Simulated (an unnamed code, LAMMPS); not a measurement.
# Glassy 56SiO2-24Al2O3-8MgO-8ZnO-4BeO (mol %) (82 atoms): cheaper and dearer calculations compared, part 2 of 4

Aim: see how far forces, energy, pressure and gap of glassy 56SiO2-24Al2O3-8MgO-8ZnO-4BeO (mol %) (82 atoms) move when the settings change, and what each change costs. A setting counts as converged where the r.m.s. difference of forces stays under 1 % of the r.m.s. force.

unnamed code; Kohn-Sham DFT, PBE, PAW (set soft_2), plane waves.

The cell: 14 Si, 12 Al, 2 Mg, 2 Zn, 1 Be and 51 O. The quench rate of 500 K/ps is many orders above laboratory rates. The starting topology of bonds comes from the classical model. Only the Γ point is sampled in the main run, in a cell whose shortest periodic width is 10 Å.

So far. Step 3 (Plane-wave single point): The r.m.s. force component of 1.2 eV/Å and the pressure of 6.9 GPa set the scale for the differences below.

### Step 4. Functional PBE0

PBE0 mixes in a quarter of exact exchange at all ranges.

This step: Kohn-Sham DFT, PBE0, PAW (set soft_2), plane waves (unnamed code).

input.yaml reads:

```yaml
crystal:
  lattice:
    - [10.08547, 0.0, 0.0]
    - [0.0, 10.08547, 0.0]
    - [0.0, 0.0, 10.08547]
  atoms:
    [... the 82 atom lines of step 3 ...]
kpoints:
  mp_grid: { grid: [1, 1, 1] }
hamiltonian:
  xc: pbe0
scf:
  occupations: { method: fixed }
output:
  forces: true
  stress: true
  populations: true
  dos:
    method: { smearing: { sigma: 0.08 } }
    de: 0.1
    projected: { site_lists: { Al: [Al], Be: [Be], Mg: [Mg], O: [O], Si: [Si] } }
  eigenvalues: true
```

Run with:

```sh
> dft run input.yaml --threads 4 --pin off --max-ram 8192MiB --backend cpu --events-out ev --progress --plain --runs-dir out
```

Output:

```text
Warning: output.stress: scf.convergence.dr2_threshold = 1e-7 eV (the SCF's general default) is looser than the 1.6e-9 eV advised for a printed stress (1e-10 eV for each atom of the cell: 82, of which 16 are counted). What an SCF threshold leaves in a stress goes as its square root, and in the free energy as the threshold itself, and one threshold admits the most on a small cell: [...]
Warning: output.stress: scf.exx.energy_threshold = 1e-6 eV is looser than the 1.6e-7 eV advised for a stress under a hybrid functional (1e-8 eV for each atom of the cell: 82, of which 16 are counted). Every SCF of the exchange loop can meet its threshold on dr2 while the loop round them stops early: [...]
[...]
davidson cushion auto → on  (no smearing: the cushion is to keep the highest requested band from converging to the state above it; pin scf.eigensolver.cushion to override)
Crystal: 82 atoms, lattice volume = 1025.861 Å³
Basis set: ecut = 420 eV, 20005 PW (Γ), exchange–correlation on 144×144×144 points (8 copies of the dense FFT grid, shifted against one another)
Bands: 304, of which v1, the nominal top of the filled ones, is band 222 counted from 1 (221 counted from 0)
Symmetry: 1 space group operations
[...]
k-points: 1
[...]
SCF iter   1: F=—  HF=-54953.790847 eV  |F-HF|=—  |Δ(HF+E_count)|=         —  Δρ=2.58e-3  dr2=1.12e-1  ethr=1.77e-3  ⟨swp⟩=10.0  Hψ=1723  notcnv=0
[...]
SCF iter   4: F=-54953.789689 eV  HF=-54953.789731 eV  |F-HF|=4.16e-5  |Δ(HF+E_count)|=   2.13e-3  Δρ=3.25e-4  dr2=6.95e-4  ethr=6.39e-7  ⟨swp⟩=4.0  Hψ=821  notcnv=0
SCF 1 stopped early in 4 iterations: F = -54953.789689 eV  dr2 = 6.95e-4
[...]
Frozen-core exchange: fock
SCF iter   1: F=—  HF=-54971.702635 eV  |F-HF|=—  |Δ(HF+E_count)|=         —  Δρ=8.19e-3  dr2=4.94e-1  ethr=1.56e-6  ⟨swp⟩=10.0  Hψ=1775  notcnv=0
[...]
SCF iter   6: F=—  HF=-54971.721342 eV  |F-HF|=—  |Δ(HF+E_count)|=   3.80e-4  Δρ=1.23e-4  dr2=1.34e-4  ethr=2.96e-7  ⟨swp⟩=3.0  Hψ=910  notcnv=0
SCF iter   7: F=-54971.721298 eV  HF=-54971.721300 eV  |F-HF|=1.43e-6  |Δ(HF+E_count)|=   4.22e-5  Δρ=3.19e-5  dr2=1.32e-5  ethr=2.83e-8  ⟨swp⟩=3.0  Hψ=838  notcnv=0
SCF 2 stopped early in 7 iterations: F = -54971.721298 eV  dr2 = 1.32e-5
  Residual-converged pass: ⟨swp⟩=4.0  Hψ=869  notcnv=0  max |occ|·‖R‖ = 5.4e-6 eV (tolerance 6.7e-6 eV)  dr2=1.32e-5  dr2_onsite=1.75e-6  max |Δocc| = 0.0e0
[...]
hybrid outer 1: dexx = +2.168e-1 eV, tail = 2.72e-4 eV
Frozen-core exchange: fock
SCF iter   1: F=—  HF=-54971.719112 eV  |F-HF|=—  |Δ(HF+E_count)|=         —  Δρ=4.29e-5  dr2=1.45e-5  ethr=3.06e-7  ⟨swp⟩=6.0  Hψ=738  notcnv=0
[...]
SCF iter   5: F=—  HF=-54971.719115 eV  |F-HF|=—  |Δ(HF+E_count)|=   1.13e-7  Δρ=1.92e-6  dr2=2.92e-8  ethr=9.76e-12 (applied; sched 7.49e-12)  ⟨swp⟩=11.0  Hψ=1122  notcnv=0
SCF iter   6: F=-54971.719115 eV  HF=-54971.719115 eV  |F-HF|=1.63e-9  |Δ(HF+E_count)|=   7.90e-9  Δρ=5.07e-7  dr2=2.07e-9  ethr=1.26e-11 (applied; sched 6.20e-12)  ⟨swp⟩=3.0  Hψ=736  notcnv=0
SCF 3 converged in 6 iterations: F = -54971.719115 eV  dr2 = 2.07e-9
[...]
hybrid outer 2: dexx = +3.698e-6 eV, tail = 5.00e-8 eV, Δε = 2.09e-3 eV (about 3.47e-5 eV left of the loop's levels), ΔF = 4.95e-3 eV/Å (tail 3.81e-4)
hybrid SCF converged: 2 outer / 13 inner (+4 warm-up), last move |dexx| = 3.70e-6 eV, tail = 5.00e-8 eV
Stability not checked: this state was not tested for a lower state beside it, because the functional holds exact exchange (a hybrid, or Hartree-Fock), whose exchange loop this test does not read (fock_operator; see scf.lower_state_search)
Free energy (F): -54971.719115 eV
Frozen-core exchange: fock
[...]
Internal energy: -54971.719115 eV  (E = F + TS)
E sigma→0 (E₀):  -54971.719115 eV
Fermi energy:    2.272510 eV
[...]
Σ components = -54971.719115   (vs F -54971.719115, Δ=7.28e-12)
--- Forces (eV/Å), atoms counted from 1 ---
  atom   1  Si    -1.46653529    -1.60449225     0.51716821
  atom   2  Si     0.35080790     0.28923036     0.10110456
  atom   3  Si    -0.25214088     1.98526261    -0.98143960
  atom   4  Si    -1.83698884    -2.93886231     1.69306301
[...]
atom  82  O     -0.08202756     2.18250318    -1.48556279
  max |Σ_I F_I| component: 1.31e-4 eV/Å
--- Stress (GPa, compression-positive) ---
        2.798033       0.493775       0.384271
        0.493776      -1.638826       2.727249
        0.384275       2.727251       4.119735
  P = ⅓ Tr σ = 1.7596 GPa (17.596 kbar)
--- Band table (eV) ---
[...]
--- Löwdin populations: 82 sites ---
  site symbol       q [e]
     0     Si      2.2233
     1     Si      2.2267
     2     Si      2.1899
[...]
81      O      7.0196
  spilling = 0.011389 (of n_electrons = 444.000000)
```

The job ended after 3 min (4 threads of Arm Neoverse V2, shared host; peak memory 2.9 GiB; 11 min of CPU time).

The program notes that the exchange threshold is loose for the stress and the SCF threshold is loose for the stress.

Forces differ from the reference by 159 meV/Å r.m.s., 13 % of their size; the pressure by -5.1 GPa and the gap by +2.5 eV. It took 3 min and 17 cycles; the reference's time can't be set against it, since the two runs asked for unlike analyses.

### Step 5. Own harder PAW set (960 eV)

Another set of potentials is tried, to see how much of the result hangs on them. The valence count goes from 444 to 558 electrons, so the frozen core changes too. Besides, the cutoff goes from 420 to 960 eV.

This step: Kohn-Sham DFT, PBE, PAW (dft set), plane waves (unnamed code).

Changes to input.yaml since step 4:

```diff
@@ -10,3 +10,4 @@
 hamiltonian:
-  xc: pbe0
+  xc: pbe
+  pseudopotentials: { kind: paw, source: dft }
 scf:
```

Output:

```text
[...]
Crystal: 82 atoms, lattice volume = 1025.861 Å³
Basis set: ecut = 960 eV, 69239 PW (Γ), exchange–correlation on 300×300×300 points (8 copies of the dense FFT grid, shifted against one another)
Bands: 361, of which v1, the nominal top of the filled ones, is band 279 counted from 1 (278 counted from 0)
Symmetry: 1 space group operations
[...]
k-points: 1
[...]
SCF iter   1: F=—  HF=-86365.424806 eV  |F-HF|=—  |Δ(HF+E_count)|=         —  Δρ=1.27e-1  dr2=1.52e2  ethr=3.10e-3  ⟨swp⟩=5.0  Hψ=1401  notcnv=0  defer=80
[...]
SCF iter  12: F=—  HF=-86313.117606 eV  |F-HF|=—  |Δ(HF+E_count)|=   7.33e-7  Δρ=7.49e-6  dr2=5.36e-7  ethr=8.61e-10  ⟨swp⟩=2.0  Hψ=563  notcnv=0  defer=79
SCF iter  13: F=-86313.117606 eV  HF=-86313.117606 eV  |F-HF|=2.53e-9  |Δ(HF+E_count)|=   1.23e-7  Δρ=2.81e-6  dr2=6.76e-8  ethr=1.79e-11  ⟨swp⟩=21.0  Hψ=2785  notcnv=0
SCF 1 converged in 13 iterations: F = -86313.117606 eV  dr2 = 6.76e-8
[...]
SCF converged after 13 iterations
Free energy (F): -86313.117606 eV
[...]
Internal energy: -86313.117606 eV  (E = F + TS)
E sigma→0 (E₀):  -86313.117606 eV
Fermi energy:    4.402418 eV
[...]
Σ components = -86313.117606   (vs F -86313.117606, Δ=0.00e0)
--- Forces (eV/Å), atoms counted from 1 ---
  atom   1  Si    -1.35563224    -1.53668002     0.56384069
  atom   2  Si     0.48130845     0.28252523     0.00033328
  atom   3  Si    -0.51460907     2.05841861    -0.81019638
  atom   4  Si    -1.85960680    -2.83393833     1.59033836
[...]
atom  82  O     -0.16545873     2.25425164    -1.61775440
  max |Σ_I F_I| component: 1.04e-4 eV/Å
--- Stress (GPa, compression-positive) ---
        7.798986       0.520406       0.401188
        0.520406       3.457579       2.789691
        0.401188       2.789691       9.230461
  P = ⅓ Tr σ = 6.8290 GPa (68.290 kbar)
--- Band table (eV) ---
[...]
--- Löwdin populations: 82 sites ---
  site symbol       q [e]
     0     Si      2.2375
     1     Si      2.2413
     2     Si      2.2069
[...]
81      O      6.9569
  spilling = 0.008821 (of n_electrons = 558.000000)
```

Run time: 63 s. Hardware: 4 threads; peak memory 6.3 GiB; 4.1 min of CPU time.

Keys that differ from the reference: hamiltonian.pseudopotentials.kind = "paw" and hamiltonian.pseudopotentials.source = "dft".

Forces differ from the reference by 7.6 meV/Å r.m.s., 0.61 % of their size; the pressure by -0.024 GPa and the gap by +0.010 eV. It took 63 s and 13 cycles; the reference's time can't be set against it, since the two runs asked for unlike analyses.

### Step 6. K-mesh 2×2×2

Large cells are often run on few k-points; this run checks whether the reference had enough.

This step: Kohn-Sham DFT, PBE, PAW (set soft_2), plane waves (unnamed code).

Changes to input.yaml since step 5:

```diff
@@ -8,6 +8,5 @@
 kpoints:
-  mp_grid: { grid: [1, 1, 1] }
+  mp_grid: { grid: [2, 2, 2] }
 hamiltonian:
   xc: pbe
-  pseudopotentials: { kind: paw, source: dft }
 scf:
```

Output:

```text
[...]
Crystal: 82 atoms, lattice volume = 1025.861 Å³
Basis set: ecut = 420 eV, 20005 PW (Γ), exchange–correlation on 144×144×144 points (8 copies of the dense FFT grid, shifted against one another)
Bands: 304, of which v1, the nominal top of the filled ones, is band 222 counted from 1 (221 counted from 0)
Symmetry: 1 space group operations
[...]
k-points: 8
[...]
SCF iter   1: F=—  HF=-54953.943009 eV  |F-HF|=—  |Δ(HF+E_count)|=         —  Δρ=2.48e-3  dr2=1.08e-1  ethr=1.77e-3  ⟨swp⟩=5.1  Hψ=8890  notcnv=0  defer=634
[...]
SCF iter   9: F=—  HF=-54953.922481 eV  |F-HF|=—  |Δ(HF+E_count)|=   4.82e-7  Δρ=3.42e-6  dr2=1.14e-7  ethr=2.65e-10  ⟨swp⟩=2.0  Hψ=3185  notcnv=0  defer=614
SCF iter  10: F=-54953.922481 eV  HF=-54953.922481 eV  |F-HF|=5.36e-9  |Δ(HF+E_count)|=   3.81e-8  Δρ=1.78e-6  dr2=2.78e-8  ethr=2.25e-11  ⟨swp⟩=16.5  Hψ=16419  notcnv=0
SCF 1 converged in 10 iterations: F = -54953.922481 eV  dr2 = 2.78e-8
[...]
SCF converged after 10 iterations
Free energy (F): -54953.922481 eV
[...]
Internal energy: -54953.922481 eV  (E = F + TS)
E sigma→0 (E₀):  -54953.922481 eV
Fermi energy:    3.926530 eV
[...]
Σ components = -54953.922481   (vs F -54953.922481, Δ=0.00e0)
--- Forces (eV/Å), atoms counted from 1 ---
  atom   1  Si    -1.35946309    -1.53511576     0.56698237
  atom   2  Si     0.48504495     0.28581520    -0.00247377
  atom   3  Si    -0.53110864     2.07599888    -0.79780135
  atom   4  Si    -1.86100140    -2.84234573     1.59002003
[...]
atom  82  O     -0.15933974     2.25681036    -1.61155008
  max |Σ_I F_I| component: 3.62e-5 eV/Å
--- Stress (GPa, compression-positive) ---
        7.837982       0.514801       0.405915
        0.514803       3.519879       2.786792
        0.405917       2.786792       9.263837
  P = ⅓ Tr σ = 6.8739 GPa (68.739 kbar)
--- Band table (eV; the first three rows and the last of 8) ---
[...]
--- Löwdin populations: 82 sites ---
  site symbol       q [e]
     0     Si      2.2870
     1     Si      2.2913
     2     Si      2.2576
[...]
81      O      6.9867
  spilling = 0.011221 (of n_electrons = 444.000000)
```

Elapsed: 1.8 min, on 4 threads; peak memory 6.3 GiB; 7.1 min of CPU time.

Forces differ from the reference by 6.0 meV/Å r.m.s., 0.48 % of their size, within a tolerance of 1 %; the energy by -1.7 meV/atom and the pressure by +0.020 GPa. It took 1.8 min and 10 cycles; the reference's time can't be set against it, since the two runs asked for unlike analyses.

### Step 7. R2SCAN+rVV10 (500 eV)

The model changes to r2SCAN+rVV10: the semilocal functional is swapped along with the treatment of dispersion, so the differences belong to both. Besides, the cutoff goes from 420 to 500 eV.

This step: Kohn-Sham DFT, r2SCAN+rVV10, PAW (set soft_2), plane waves (unnamed code).

Changes to input.yaml since step 6:

```diff
@@ -8,5 +8,6 @@
 kpoints:
-  mp_grid: { grid: [2, 2, 2] }
+  mp_grid: { grid: [1, 1, 1] }
 hamiltonian:
-  xc: pbe
+  xc: r2scan
+  dispersion: rvv10
 scf:
@@ -16,3 +17,3 @@
   stress: true
-  populations: true
+  populations: intrinsic
   dos:
```

Output:

```text
[...]
Crystal: 82 atoms, lattice volume = 1025.861 Å³
Basis set: ecut = 500 eV, 26001 PW (Γ), exchange–correlation on 360×360×360 points (64 copies of the dense FFT grid, shifted against one another)
Bands: 304, of which v1, the nominal top of the filled ones, is band 222 counted from 1 (221 counted from 0)
Symmetry: 1 space group operations
[...]
k-points: 1
[...]
rVV10 density: all electrons in the spheres
[...]
SCF iter   1: F=—  HF=-55093.795398 eV  |F-HF|=—  |Δ(HF+E_count)|=         —  Δρ=8.00e-3  dr2=6.22e-1  dr2_τ=5.98e0  ethr=1.77e-3  ⟨swp⟩=5.0  Hψ=1099  notcnv=0  defer=79
[...]
SCF iter   9: F=—  HF=-55096.148060 eV  |F-HF|=—  |Δ(HF+E_count)|=   1.24e-6  Δρ=7.09e-6  dr2=5.61e-7  dr2_τ=2.64e-8  ethr=6.64e-10  ⟨swp⟩=2.0  Hψ=394  notcnv=0  defer=76
SCF iter  10: F=-55096.148060 eV  HF=-55096.148060 eV  |F-HF|=1.52e-7  |Δ(HF+E_count)|=   3.00e-7  Δρ=2.42e-6  dr2=7.64e-8  dr2_τ=4.04e-9  ethr=2.25e-11  ⟨swp⟩=15.0  Hψ=2294  notcnv=0
SCF 1 converged in 10 iterations: F = -55096.148060 eV  dr2 = 7.64e-8
[...]
SCF converged after 10 iterations
Free energy (F): -55096.148060 eV
[...]
Internal energy: -55096.148060 eV  (E = F + TS)
E sigma→0 (E₀):  -55096.148060 eV
Fermi energy:    3.508680 eV
[...]
Σ components = -55096.148060   (vs F -55096.148060, Δ=0.00e0)
--- Forces (eV/Å), atoms counted from 1 ---
  atom   1  Si    -1.42444828    -1.60872026     0.50099748
  atom   2  Si     0.38509885     0.28799206     0.08594649
  atom   3  Si    -0.36464702     2.05084879    -0.91820361
  atom   4  Si    -1.82703734    -2.88368991     1.64908207
[...]
atom  82  O     -0.07880875     2.20936031    -1.52429834
  max |Σ_I F_I| component: 7.51e-5 eV/Å
--- Stress (GPa, compression-positive) ---
        2.262614       0.534509       0.398086
        0.534554      -2.291070       2.792172
        0.398101       2.792154       3.646044
  P = ⅓ Tr σ = 1.2059 GPa (12.059 kbar)
--- Band table (eV) ---
[...]
--- intrinsic populations: 82 sites ---
  site symbol       q [e]
     0     Si      2.2332
     1     Si      2.2405
     2     Si      2.2097
[...]
81      O      7.0961
  spilling = -0.000000 (of n_electrons = 444.000000)
```

Run time: 1.9 min. Hardware: 4 threads; peak memory 4.1 GiB; 7.3 min of CPU time.

Keys that differ from the reference: hamiltonian.dispersion = "rvv10" and hamiltonian.xc = "r2scan".

Forces differ from the reference by 111 meV/Å r.m.s., 8.9 % of their size; the pressure by -5.6 GPa and the gap by +0.53 eV. It took 1.9 min and 10 cycles; the reference's time can't be set against it, since the two runs asked for unlike analyses.

### Step 8. Accuracy high

The program's preset is set to high. The cutoff stays at 420 eV, so this doesn't test the plane-wave basis.

This step: Kohn-Sham DFT, PBE, PAW (set soft_2), plane waves (unnamed code).

input.yaml, the sections that differ from step 7:

```yaml
hamiltonian:
  xc: pbe
output:
  forces: true
  stress: true
  populations: true
  dos:
    method: { smearing: { sigma: 0.1 } }
    de: 0.1
    projected: { site_lists: { Al: [Al], Be: [Be], Mg: [Mg], O: [O], Si: [Si] } }
  eigenvalues: true
accuracy: high
# crystal, kpoints, scf: as in step 7
```

Output:

```text
[...]
Crystal: 82 atoms, lattice volume = 1025.861 Å³
Basis set: ecut = 420 eV, 20005 PW (Γ), exchange–correlation on 160×160×160 points (8 copies of the dense FFT grid, shifted against one another)
Bands: 304, of which v1, the nominal top of the filled ones, is band 222 counted from 1 (221 counted from 0)
Symmetry: 1 space group operations
[...]
k-points: 1
[...]
SCF iter   1: F=—  HF=-54953.803155 eV  |F-HF|=—  |Δ(HF+E_count)|=         —  Δρ=2.51e-3  dr2=1.09e-1  ethr=1.77e-3  ⟨swp⟩=5.0  Hψ=1099  notcnv=0  defer=79
[...]
SCF iter  11: F=—  HF=-54953.786493 eV  |F-HF|=—  |Δ(HF+E_count)|=   7.84e-9  Δρ=5.92e-7  dr2=3.40e-9  ethr=6.18e-12  ⟨swp⟩=2.0  Hψ=404  notcnv=0
SCF iter  12: F=-54953.786493 eV  HF=-54953.786493 eV  |F-HF|=2.98e-10  |Δ(HF+E_count)|=   1.32e-9  Δρ=2.88e-7  dr2=7.57e-10  ethr=1.00e-12  ⟨swp⟩=4.0  Hψ=966  notcnv=0
SCF 1 converged in 12 iterations: F = -54953.786493 eV  dr2 = 7.57e-10
[...]
SCF converged after 12 iterations
Free energy (F): -54953.786493 eV
[...]
Internal energy: -54953.786493 eV  (E = F + TS)
E sigma→0 (E₀):  -54953.786493 eV
Fermi energy:    3.932617 eV
[...]
Σ components = -54953.786493   (vs F -54953.786493, Δ=0.00e0)
--- Forces (eV/Å), atoms counted from 1 ---
  atom   1  Si    -1.35633733    -1.53877125     0.56457153
  atom   2  Si     0.48118402     0.28169461    -0.00057723
  atom   3  Si    -0.53025869     2.06713881    -0.79994146
  atom   4  Si    -1.86279449    -2.84472978     1.59273258
[...]
atom  82  O     -0.17098731     2.24855109    -1.61096749
  max |Σ_I F_I| component: 2.29e-5 eV/Å
--- Stress (GPa, compression-positive) ---
        7.812070       0.520014       0.405164
        0.520016       3.500352       2.783254
        0.405166       2.783254       9.247915
  P = ⅓ Tr σ = 6.8534 GPa (68.534 kbar)
--- Band table (eV) ---
[...]
--- Löwdin populations: 82 sites ---
  site symbol       q [e]
     0     Si      2.2864
     1     Si      2.2909
     2     Si      2.2572
[...]
81      O      6.9870
  spilling = 0.011226 (of n_electrons = 444.000000)
```

Wall time 14 s (4 threads); peak memory 1.4 GiB.

Forces differ from the reference by 0.011 meV/Å r.m.s., 9.0e-4 % of their size, well within a tolerance of 1 %.

(Part 2 of 4 ends here.)

[Logs are printed without paths, hosts, clocks, repeated set-up lines and the standing remarks that a program may print on its own settings, such as how far it seeks lower states.]

[Hosts, paths, dates, database ids (printed as entryN), source tags and the programs' standing remarks are cut or masked in the printed files.]
